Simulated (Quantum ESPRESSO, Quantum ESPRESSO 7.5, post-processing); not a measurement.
# 1T-CrSe2, 1 layer: cutoff convergence

Which setting serves for 1T-CrSe2, 1 layer? The runs below step through one kind of setting.

Calculated with Quantum ESPRESSO 7.5; plane-wave DFT, PBE, GBRV ultrasoft pseudopotentials.

This is a report of a sequence of runs, with most program output left out.

## (1) The starting structure

The cell holds 3 atoms: 2 Se and 1 Cr. Its edges and angles: a = 3.210 Å, b = 3.210 Å, c = 20.269 Å, α = 90.0°, β = 90.0°, γ = 120.0°. It derives from CrSe2. Vacuum lies along c.

This sheet is a model structure: its symmetry is held, and its stability is not tested here.

## (2) SCF with pw.x: ecutwfc 60 Ry, ecutrho 300 Ry

The first run is the reference of the series.

Contents of c0.in:

```
&control
  prefix = 'c0'
  outdir = './out'
  pseudo_dir = './pseudo'
  calculation = 'scf'
  tprnfor = .true.
/
&system
  ibrav = 0
  nat = 3
  ntyp = 2
  ecutwfc = 60
  ecutrho = 300
  occupations = 'smearing'
  smearing = 'fd'
  degauss = 0.004
  assume_isolated = 'esm'
  esm_bc = 'bc1'
  nspin = 2
  starting_magnetization(2) = 0.5
/
&electrons
  conv_thr = 1e-07
  mixing_beta = 0.4
  electron_maxstep = 120
  mixing_mode = 'local-TF'
/
ATOMIC_SPECIES
  Se  78.9710  se_pbe_v1.uspp.F.UPF
  Cr  51.9961  cr_pbe_v1.5.uspp.F.UPF
CELL_PARAMETERS angstrom
  3.21000000000000 0.00000000000000 0.00000000000000
  -1.60500000000000 2.77994154614805 0.00000000000000
  0.00000000000000 0.00000000000000 20.26872513374863
ATOMIC_POSITIONS crystal
  Se  0.666666666667 0.333333333333 -0.080634699819
  Cr  0.000000000000 0.000000000000 0.000000000000
  Se  0.333333333333 0.666666666667 0.080634699819
K_POINTS automatic
  12 12 1 0 0 0
```

Command:

```bash
$ OMP_NUM_THREADS=1 mpirun -n 4 pw.x -nk 4 -in c0.in > c0.out
```

Wall time 1.8 min (4 MPI ranks of Arm Neoverse V1, shared host); peak memory 0.94 GiB.

Read from the output:

- free energy: -3575.2913 eV
- energy at zero smearing: -3575.2759 eV
- Fermi energy: -4.995 eV
- magnetization: 2.3 μB
- absolute magnetization: 2.87 μB
- site moments: -0.106, 2.319, -0.106 μB
- vacuum line at the lower end of the cell, over the Fermi level: 4.995 eV
- vacuum line at the upper end of the cell, over the Fermi level: 4.995 eV

Electrostatic potential energy of an electron; zero at the Fermi level. The potential energy, planar mean by z:

z (Å), potential energy, planar mean (eV) and a bar from the least value:
```
      -10        5.0 ##############################
       -9        5.0 ##############################
       -8        5.0 ##############################
       -7        5.0 ##############################
       -6        5.0 ##############################
       -5        5.0 ##############################
       -4        4.9 ##############################
       -3        4.1 #############################
       -2      -11.3 ########
       -1       -6.1 ###############
        0      -16.9 
        1       -6.1 ###############
        2      -11.3 ########
        3        4.1 #############################
        4        4.9 ##############################
        5        5.0 ##############################
        6        5.0 ##############################
        7        5.0 ##############################
        8        5.0 ##############################
        9        5.0 ##############################
       10        5.0 ##############################
```

The program's own clock; routines nest. Time by routine:

| routine | wall time (s) | calls |
| --- | --- | --- |
| PWSCF | 108.3 | 1 |
| electrons | 105.4 | 1 |
| c_bands | 71.56 | 21 |
| cegterg | 59.33 | 210 |
| h_psi | 46.41 | 1234 |
| fftw | 41.34 | 28968 |
| vloc_psi | 39.62 | 1234 |
| sum_band | 14.32 | 21 |
| mix_rho | 9.81 | 21 |
| ffts | 5.73 | 2426 |
| v_of_rho | 5 | 22 |
| newd | 4.77 | 22 |
| calbec | 4.3 | 1484 |
| add_vuspsi | 3.39 | 1234 |

The vacuum levels are read from the outermost 0.7 Å of the cell on either side.

The run needed 21 iterations to bring the estimated error under 1e-07 Ry; the largest force on any atom, held or free, is 0.19 eV/Å. The cell keeps a moment of 2.3 μB.

Inside the slab this potential holds the local part of the pseudopotentials, which can be repulsive at the nuclei; only its value in the vacuum has a meaning of its own.

## (3) Ground state: ecutwfc 50 Ry, ecutrho 250 Ry

c1.in is the input of step 2 with these lines changed:

```diff
@@ -1,3 +1,3 @@
 &control
-  prefix = 'c0'
+  prefix = 'c1'
   outdir = './out'
@@ -11,4 +11,4 @@
   ntyp = 2
-  ecutwfc = 60
-  ecutrho = 300
+  ecutwfc = 50
+  ecutrho = 250
   occupations = 'smearing'
```

Command:

```bash
$ OMP_NUM_THREADS=1 mpirun -n 4 pw.x -nk 4 -in c1.in > c1.out
```

Run time: 86 s. Hardware: 4 MPI ranks; peak memory 0.75 GiB.

Read from the output:

```
free energy                                                    : -3575.2882 eV
energy at zero smearing                                        : -3575.2728 eV
Fermi energy                                                   : -4.991 eV
site moments                                                   : -0.1063, 2.319, -0.1063 μB
vacuum line at the lower end of the cell, over the Fermi level : 4.991 eV
vacuum line at the upper end of the cell, over the Fermi level : 4.991 eV
```

The program's own clock; routines nest. Time by routine:

| routine | wall time (s) | calls |
| --- | --- | --- |
| PWSCF | 85.07 | 1 |
| electrons | 82.72 | 1 |
| c_bands | 54.95 | 21 |
| cegterg | 46.26 | 210 |
| h_psi | 37.38 | 1179 |
| fftw | 34.97 | 26538 |
| vloc_psi | 32.53 | 1179 |
| sum_band | 11.84 | 21 |
| mix_rho | 8.41 | 21 |
| ffts | 5.13 | 2502 |
| v_of_rho | 3.89 | 22 |
| newd | 3.62 | 22 |
| calbec | 3.11 | 1429 |
| add_vuspsi | 2.41 | 1179 |

Counted from each run's own zero (the Fermi level), the vacuum level differs from the first run's by -4 meV.

## (4) SCF with pw.x: ecutwfc 40 Ry, ecutrho 200 Ry

c2.in is the input of step 3 with these lines changed:

```diff
@@ -1,3 +1,3 @@
 &control
-  prefix = 'c1'
+  prefix = 'c2'
   outdir = './out'
@@ -11,4 +11,4 @@
   ntyp = 2
-  ecutwfc = 50
-  ecutrho = 250
+  ecutwfc = 40
+  ecutrho = 200
   occupations = 'smearing'
```

Command:

```bash
$ OMP_NUM_THREADS=1 mpirun -n 4 pw.x -nk 4 -in c2.in > c2.out
```

It took 47 s on 4 MPI ranks; peak memory 0.58 GiB.

Numbers from this step:

```
free energy                                                    : -3575.2852 eV
energy at zero smearing                                        : -3575.2700 eV
Fermi energy                                                   : -4.997 eV
absolute magnetization                                         : 2.88 μB
site moments                                                   : -0.1062, 2.320, -0.1062 μB
vacuum line at the lower end of the cell, over the Fermi level : 4.997 eV
vacuum line at the upper end of the cell, over the Fermi level : 4.997 eV
```

The program's own clock; routines nest. Time by routine:

| routine | wall time (s) | calls |
| --- | --- | --- |
| PWSCF | 46.54 | 1 |
| electrons | 44.9 | 1 |
| c_bands | 29.23 | 19 |
| cegterg | 25.08 | 190 |
| h_psi | 18.9 | 1117 |
| fftw | 16.03 | 24624 |
| vloc_psi | 15.63 | 1117 |
| sum_band | 6.64 | 19 |
| mix_rho | 4.57 | 19 |
| ffts | 2.55 | 2180 |
| newd | 2.36 | 20 |
| v_of_rho | 2.13 | 20 |
| calbec | 2.11 | 1347 |
| add_vuspsi | 1.62 | 1117 |

Counted from each run's own zero (the Fermi level), the vacuum level differs from the first run's by +2 meV.

## (5) SCF with pw.x: ecutwfc 34 Ry, ecutrho 170 Ry

c3.in is the input of step 4 with these lines changed:

```diff
@@ -1,3 +1,3 @@
 &control
-  prefix = 'c2'
+  prefix = 'c3'
   outdir = './out'
@@ -11,4 +11,4 @@
   ntyp = 2
-  ecutwfc = 40
-  ecutrho = 200
+  ecutwfc = 34
+  ecutrho = 170
   occupations = 'smearing'
```

Command:

```bash
$ OMP_NUM_THREADS=1 mpirun -n 4 pw.x -nk 4 -in c3.in > c3.out
```

Elapsed: 40 s, on 4 MPI ranks; peak memory 0.47 GiB; 2.7 min of CPU time.

Numbers from this step:

| Item | Value |
| --- | --- |
| free energy | -3575.2628 eV |
| energy at zero smearing | -3575.2474 eV |
| Fermi energy | -4.993 eV |
| absolute magnetization | 2.87 μB |
| site moments | -0.1065, 2.319, -0.1065 μB |
| vacuum line at the lower end of the cell, over the Fermi level | 4.993 eV |
| vacuum line at the upper end of the cell, over the Fermi level | 4.993 eV |

The program's own clock; routines nest. Time by routine:

| routine | wall time (s) | calls |
| --- | --- | --- |
| PWSCF | 39.68 | 1 |
| electrons | 38.33 | 1 |
| c_bands | 26.3 | 19 |
| cegterg | 22.05 | 190 |
| h_psi | 17.49 | 1092 |
| fftw | 15.88 | 23868 |
| vloc_psi | 15.03 | 1092 |
| sum_band | 5.16 | 19 |
| mix_rho | 4.26 | 19 |
| ffts | 2.64 | 2292 |
| calbec | 1.59 | 1322 |
| v_of_rho | 1.56 | 20 |
| add_vuspsi | 1.21 | 1092 |
| s_psi | 1.19 | 1092 |

Counted from each run's own zero (the Fermi level), the vacuum level differs from the first run's by -2 meV.

## (6) SCF with pw.x: ecutwfc 28 Ry, ecutrho 140 Ry

c4.in is the input of step 5 with these lines changed:

```diff
@@ -1,3 +1,3 @@
 &control
-  prefix = 'c3'
+  prefix = 'c4'
   outdir = './out'
@@ -11,4 +11,4 @@
   ntyp = 2
-  ecutwfc = 34
-  ecutrho = 170
+  ecutwfc = 28
+  ecutrho = 140
   occupations = 'smearing'
```

Command:

```bash
$ OMP_NUM_THREADS=1 mpirun -n 4 pw.x -nk 4 -in c4.in > c4.out
```

Elapsed: 37 s, on 4 MPI ranks; peak memory 0.4 GiB.

Read from the output:

- free energy: -3574.8557 eV
- energy at zero smearing: -3574.8416 eV
- Fermi energy: -5.041 eV
- magnetization: 2.33 μB
- absolute magnetization: 2.92 μB
- site moments: -0.1056, 2.339, -0.1056 μB
- vacuum line at the lower end of the cell, over the Fermi level: 5.041 eV
- vacuum line at the upper end of the cell, over the Fermi level: 5.041 eV

The program's own clock; routines nest. Time by routine:

| routine | wall time (s) | calls |
| --- | --- | --- |
| PWSCF | 36.83 | 1 |
| electrons | 35.68 | 1 |
| c_bands | 23.56 | 23 |
| cegterg | 20.67 | 230 |
| h_psi | 16.99 | 1140 |
| fftw | 15.89 | 26982 |
| vloc_psi | 14.97 | 1140 |
| sum_band | 5.06 | 23 |
| mix_rho | 4.46 | 23 |
| ffts | 3.06 | 2540 |
| v_of_rho | 1.57 | 24 |
| calbec | 1.33 | 1410 |
| newd | 0.99 | 24 |
| add_vuspsi | 0.99 | 1140 |

Counted from each run's own zero (the Fermi level), the vacuum level differs from the first run's by +46 meV.

## (7) Self-consistent run: ecutwfc 22 Ry, ecutrho 110 Ry

c5.in is the input of step 6 with these lines changed:

```diff
@@ -1,3 +1,3 @@
 &control
-  prefix = 'c4'
+  prefix = 'c5'
   outdir = './out'
@@ -11,4 +11,4 @@
   ntyp = 2
-  ecutwfc = 28
-  ecutrho = 140
+  ecutwfc = 22
+  ecutrho = 110
   occupations = 'smearing'
```

Command:

```bash
$ OMP_NUM_THREADS=1 mpirun -n 4 pw.x -nk 4 -in c5.in > c5.out
```

It took 20 s on 4 MPI ranks; peak memory 0.34 GiB.

This step gave:

```
free energy                                                    : -3570.3822 eV
energy at zero smearing                                        : -3570.3676 eV
Fermi energy                                                   : -5.178 eV
magnetization                                                  : 2.34 μB
absolute magnetization                                         : 2.91 μB
site moments                                                   : -0.0893, 2.312, -0.0893 μB
vacuum line at the lower end of the cell, over the Fermi level : 5.178 eV
vacuum line at the upper end of the cell, over the Fermi level : 5.178 eV
```

The program's own clock; routines nest. Time by routine:

| routine | wall time (s) | calls |
| --- | --- | --- |
| PWSCF | 19.66 | 1 |
| electrons | 18.83 | 1 |
| c_bands | 12.01 | 25 |
| cegterg | 10.37 | 250 |
| h_psi | 7.26 | 1189 |
| vloc_psi | 5.68 | 1189 |
| fftw | 5.55 | 29922 |
| sum_band | 2.89 | 25 |
| mix_rho | 1.88 | 25 |
| v_of_rho | 1.29 | 26 |
| calbec | 1.03 | 1479 |
| ffts | 0.97 | 2356 |
| add_vuspsi | 0.77 | 1189 |
| h_psi:calbec | 0.76 | 1189 |

Counted from each run's own zero (the Fermi level), the vacuum level differs from the first run's by +183 meV.

## (8) Self-consistent run: ecutwfc 18 Ry, ecutrho 90 Ry

c6.in is the input of step 7 with these lines changed:

```diff
@@ -1,3 +1,3 @@
 &control
-  prefix = 'c5'
+  prefix = 'c6'
   outdir = './out'
@@ -11,4 +11,4 @@
   ntyp = 2
-  ecutwfc = 22
-  ecutrho = 110
+  ecutwfc = 18
+  ecutrho = 90
   occupations = 'smearing'
```

Command:

```bash
$ OMP_NUM_THREADS=1 mpirun -n 4 pw.x -nk 4 -in c6.in > c6.out
```

The job ended after 17 s (4 MPI ranks; peak memory 0.29 GiB).

Numbers from this step:

| Property | Result |
| --- | --- |
| free energy | -3554.6654 eV |
| energy at zero smearing | -3554.6570 eV |
| Fermi energy | -5.515 eV |
| magnetization | 2.42 μB |
| absolute magnetization | 3.14 μB |
| site moments | -0.1069, 2.440, -0.1069 μB |
| vacuum line at the lower end of the cell, over the Fermi level | 5.515 eV |
| vacuum line at the upper end of the cell, over the Fermi level | 5.514 eV |

The program's own clock; routines nest. Time by routine:

| routine | wall time (s) | calls |
| --- | --- | --- |
| PWSCF | 16.16 | 1 |
| electrons | 15.41 | 1 |
| c_bands | 10.41 | 23 |
| cegterg | 8.96 | 230 |
| h_psi | 7.27 | 942 |
| fftw | 6.84 | 24528 |
| vloc_psi | 6.35 | 942 |
| sum_band | 2.5 | 23 |
| mix_rho | 1.28 | 23 |
| ffts | 0.86 | 1592 |
| v_of_rho | 0.71 | 24 |
| calbec | 0.62 | 1212 |
| newd | 0.5 | 24 |
| init_run | 0.48 | 1 |

Counted from each run's own zero (the Fermi level), the vacuum level differs from the first run's by +519 meV.

## (9) Ground state: ecutwfc 40 Ry, ecutrho 160 Ry

c7.in is the input of step 8 with these lines changed:

```diff
@@ -1,3 +1,3 @@
 &control
-  prefix = 'c6'
+  prefix = 'c7'
   outdir = './out'
@@ -11,4 +11,4 @@
   ntyp = 2
-  ecutwfc = 18
-  ecutrho = 90
+  ecutwfc = 40
+  ecutrho = 160
   occupations = 'smearing'
```

Command:

```bash
$ OMP_NUM_THREADS=1 mpirun -n 4 pw.x -nk 4 -in c7.in > c7.out
```

Wall time 40 s (4 MPI ranks); peak memory 0.49 GiB; 2.6 min of CPU time.

Numbers from this step:

* free energy: -3575.2847 eV
* energy at zero smearing: -3575.2694 eV
* Fermi energy: -4.994 eV
* magnetization: 2.3 μB
* absolute magnetization: 2.88 μB
* site moments: -0.106, 2.319, -0.106 μB
* vacuum line at the lower end of the cell, over the Fermi level: 4.994 eV
* vacuum line at the upper end of the cell, over the Fermi level: 4.994 eV

The program's own clock; routines nest. Time by routine:

| routine | wall time (s) | calls |
| --- | --- | --- |
| PWSCF | 39.2 | 1 |
| electrons | 37.81 | 1 |
| c_bands | 26.59 | 18 |
| cegterg | 22.3 | 180 |
| h_psi | 16.93 | 1030 |
| fftw | 14.45 | 22440 |
| vloc_psi | 14.01 | 1030 |
| sum_band | 4.82 | 18 |
| mix_rho | 4.13 | 18 |
| ffts | 2.32 | 1991 |
| calbec | 1.9 | 1250 |
| add_vuspsi | 1.44 | 1030 |
| v_of_rho | 1.43 | 19 |
| s_psi | 1.42 | 1030 |

Counted from each run's own zero (the Fermi level), the vacuum level differs from the first run's by -1 meV.

## (10) Ground state: ecutwfc 40 Ry, ecutrho 320 Ry

c8.in is the input of step 9 with these lines changed:

```diff
@@ -1,3 +1,3 @@
 &control
-  prefix = 'c7'
+  prefix = 'c8'
   outdir = './out'
@@ -12,3 +12,3 @@
   ecutwfc = 40
-  ecutrho = 160
+  ecutrho = 320
   occupations = 'smearing'
```

Command:

```bash
$ OMP_NUM_THREADS=1 mpirun -n 4 pw.x -nk 4 -in c8.in > c8.out
```

Elapsed: 57 s, on 4 MPI ranks; peak memory 0.85 GiB; 3.8 min of CPU time.

This step gave:

```
free energy                                                    : -3575.2840 eV
energy at zero smearing                                        : -3575.2686 eV
Fermi energy                                                   : -4.996 eV
absolute magnetization                                         : 2.87 μB
site moments                                                   : -0.1063, 2.319, -0.1063 μB
vacuum line at the lower end of the cell, over the Fermi level : 4.996 eV
vacuum line at the upper end of the cell, over the Fermi level : 4.996 eV
```

The program's own clock; routines nest. Time by routine:

| routine | wall time (s) | calls |
| --- | --- | --- |
| PWSCF | 56.73 | 1 |
| electrons | 54.39 | 1 |
| c_bands | 29.02 | 20 |
| cegterg | 24.85 | 200 |
| h_psi | 18.85 | 1075 |
| fftw | 16.09 | 25072 |
| vloc_psi | 15.63 | 1075 |
| sum_band | 10.58 | 20 |
| v_of_rho | 5.33 | 21 |
| mix_rho | 4.93 | 20 |
| newd | 4.65 | 21 |
| ffts | 2.63 | 2269 |
| fft | 2.34 | 538 |
| calbec | 2.08 | 1315 |

Counted from each run's own zero (the Fermi level), the vacuum level differs from the first run's by +1 meV.

## (11) The series side by side

All levels:

| level | vacuum level over the Fermi level (eV) | its change from the first (meV) | energy from the first (meV an atom) | SCF iterations | wall time (s) | peak memory (GiB) | CPU time (s) |
| --- | --- | --- | --- | --- | --- | --- | --- |
| ecutwfc 60 Ry, ecutrho 300 Ry | 4.995 | 0 | 0 | 21 | 108.9 | 0.94 | 433.9 |
| ecutwfc 50 Ry, ecutrho 250 Ry | 4.991 | -4.397 | 1.034 | 21 | 85.62 | 0.75 | 341.5 |
| ecutwfc 40 Ry, ecutrho 200 Ry | 4.997 | 2 | 1.988 | 19 | 47.08 | 0.58 | 187.8 |
| ecutwfc 34 Ry, ecutrho 170 Ry | 4.993 | -2.317 | 9.507 | 19 | 40.24 | 0.47 | 160.6 |
| ecutwfc 28 Ry, ecutrho 140 Ry | 5.041 | 45.95 | 144.8 | 23 | 37.38 | 0.4 | 148.9 |
| ecutwfc 22 Ry, ecutrho 110 Ry | 5.178 | 182.7 | 1636 | 25 | 20.2 | 0.34 | 80.42 |
| ecutwfc 18 Ry, ecutrho 90 Ry | 5.514 | 519.3 | 6873 | 23 | 16.71 | 0.29 | 66.39 |
| ecutwfc 40 Ry, ecutrho 160 Ry | 4.994 | -0.8906 | 2.183 | 18 | 39.75 | 0.49 | 158.5 |
| ecutwfc 40 Ry, ecutrho 320 Ry | 4.996 | 1.104 | 2.439 | 20 | 57.29 | 0.85 | 228.4 |

## (12) Results

```json
{"vacuum level over the Fermi level, ecutwfc 60 Ry, ecutrho 300 Ry": "4.995 eV", "cheapest step of the main series that, with all steps before it, keeps the vacuum level within 20 meV of the first": "ecutwfc 34 Ry, ecutrho 170 Ry: -2 meV, 2.7 min of CPU time against 7.2 min", "setting with the largest shift of the level": "ecutwfc 18 Ry, ecutrho 90 Ry: +519 meV"}
```

The cheapest step of the main series that, with all steps before it, keeps the vacuum level within 20 meV of the first is ecutwfc 34 Ry, ecutrho 170 Ry: -2 meV, 2.7 min of CPU time against 7.2 min. Over the series the energy moves by up to 6873 meV an atom and the vacuum level by up to 519 meV. The times come from a shared host and are rough. Peak memory is sampled during the run and can miss the peak. The geometry is as built, not relaxed.

[Logs are printed without paths, hosts, clocks, repeated set-up lines and the standing remarks that a program may print on its own settings, such as how far it seeks lower states.]

[Hosts, paths, dates, database ids (printed as entryN), source tags and the programs' standing remarks are cut or masked in the printed files.]

[Maps of the electrostatic potential energy from the unnamed code leave out the sawtooth potential of an applied field or a dipole correction, so their vacuum need not be flat; planar profiles and work functions include it.]
